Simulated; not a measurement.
Records of electronic-structure calculations.

## Arsenene bilayer (AB) in a perpendicular field

The cell holds 4 atoms: 4 As. Its edges and angles: a = 3.669 Å, b = 3.669 Å, c = 22.925 Å, α = 90.0°, β = 90.0°, γ = 120.0°. Regions: layer 1: arsenene, 2 atoms (2 As); layer 2: arsenene, 2 atoms (2 As). Vacuum lies along c.

```xyz
4
Lattice="3.6692 0.0000 0.0000 -1.8346 3.1776 0.0000 0.0000 0.0000 22.9245" Properties=species:S:1:pos:R:3
As    1.8346    1.0592    9.0000
As    0.0000    2.1184   10.3456
As    0.0000    0.0000   12.5790
As    1.8346    1.0592   13.9245
```

| Item | Value |
| --- | --- |
| method | plane-wave DFT, PBE-D3(BJ), built-in PAW (and 1 further level or step) |
| program | unnamed code |
| settings of one run | cutoff 420 eV, 18×18×1 k-mesh, smearing width 0.02585 eV, 2 layers, stack arsenene bilayer (AB), PAW set soft 2 |
| cost | 12 runs, 6.1 min in all on 4 threads of Intel Xeon at 2.50GHz (Skylake/Cascade Lake), shared host (the runs of this entry) |
| notes | The program’s warnings: xc potential rough in thin density. Semilocal functionals give gaps that are too small, and excitons are not included. Spin-orbit coupling is left out. |
| gap without field | 0.109 eV |
| ionisation energy, upper face | 4.19 eV |
| electron affinity, upper face | 4.09 eV |
| equivalent conductor thickness, atoms held | 7.45 Å |

The induced dipole equals that of a perfect conductor 7.45 Å thick, while the outer atoms lie 4.92 Å apart; an out-of-plane ε follows only once a thickness t is chosen, by 1 − 1/ε = 7.45 Å / t. The gap stays within 0.01 eV of 0.11 eV over the fields run, up to 0.4 V/Å in size.

[Logs are printed without paths, hosts, clocks, repeated set-up lines and the standing remarks that a program may print on its own settings, such as how far it seeks lower states.]

[Hosts, paths, dates, database ids (printed as entryN), source tags and the programs' standing remarks are cut or masked in the printed files.]

[Maps of the electrostatic potential energy from the program leave out the sawtooth potential of an applied field or a dipole correction, so their vacuum need not be flat; planar profiles and work functions include it.]
